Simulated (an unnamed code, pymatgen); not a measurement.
# Powder indexing, worked

The list is the powder pattern of one crystalline phase, taken with neutrons of λ = 1.5402 Å. Its formula is RbTi2.

Simulated with pymatgen: kinematic powder neutron diffraction, constant wavelength, bound coherent scattering lengths of natural elements, Lorentz factor 1/(sin² θ cos θ), nuclear scattering alone; no thermal factor. Listed are lines of intensity 0.5 or more between 10° and 70°.

2θ in degrees (relative intensity): 12.293 (100), 24.758 (13), 27.729 (21), 35.277 (13), 35.297 (26), 37.473 (12), 43.576 (36), 45.434 (8.5), 52.453 (26), 57.233 (5.8), 57.287 (5.8), 58.835 (11), 63.300 (19), 63.339 (10), 64.736 (4.7), 64.787 (19)

Find the lattice, the cell and the symmetry.

A cell with tetragonal axes accounts for every line: 1/d² = (h² + k²)/a² + l²/c². Least squares over the listed lines gives 1/a² = 0.077492 and 1/c² = 0.019331 Å⁻².

| 2θ (°) | 1/d² obs | hkl | 1/d² calc |
| --- | --- | --- | --- |
| 12.293 | 0.01933 | 001 | 0.01933 |
| 24.758 | 0.07749 | 100 | 0.07749 |
| 27.729 | 0.09682 | 101 | 0.09682 |
| 35.277 | 0.15482 | 102 | 0.15482 |
| 35.297 | 0.15499 | 110 | 0.15498 |
| 37.473 | 0.17398 | 003 | 0.17398 |
| 43.576 | 0.23231 | 112 | 0.23231 |
| 45.434 | 0.25147 | 103 | 0.25147 |
| 52.453 | 0.32930 | 201 | 0.32930 |
| 57.233 | 0.38679 | 104 | 0.38679 |
| 57.287 | 0.38746 | 210 | 0.38746 |
| 58.835 | 0.40679 | 211 | 0.40679 |
| 63.300 | 0.46428 | 114 | 0.46428 |
| 63.339 | 0.46479 | 212 | 0.46479 |
| 64.736 | 0.48327 | 005 | 0.48327 |
| 64.787 | 0.48395 | 203 | 0.48395 |

Cell: a = 3.5923 Å, c = 7.1924 Å; volume 92.8 Å³.

In the true structure no condition holds for general hkl: the lattice is primitive. The space group sets no further condition on zones or rows. Absences alone leave P4, P-4, P4/m, P422, P4mm, P-42m, P-4m2 and P4/mmm; intensities must choose among them.

In the model, 1 formula unit of RbTi2 fills the cell, 30.9 Å³ a site, density 3.24 g/cm³.

The pattern was computed from this structure, RbTi2, P4/mmm (no. 123):

```
site  atom  x    y    z
  1a    Rb  0    0    0
  2e    Ti  0  1/2  1/2
```

A made-up structure: cell and coordinates come from a r2SCAN relaxation of a made-up starting structure.

Run times and hardware (RbTi2), all on 4 threads of AMD EPYC 9R45 (Zen 5), shared host:

| program | run | level | atoms | k-mesh | cutoff | wall time |
| --- | --- | --- | --- | --- | --- | --- |
| pymatgen | neutron powder pattern | – | – | – | – | 0.76 s |
| unnamed code | cell relaxation | r2SCAN | 3 | 5×5×7 | 500 eV | 25 s |

[Logs are printed without paths, hosts, clocks, repeated set-up lines and the standing remarks that a program may print on its own settings, such as how far it seeks lower states.]

[A formula made up here can match a known compound.]
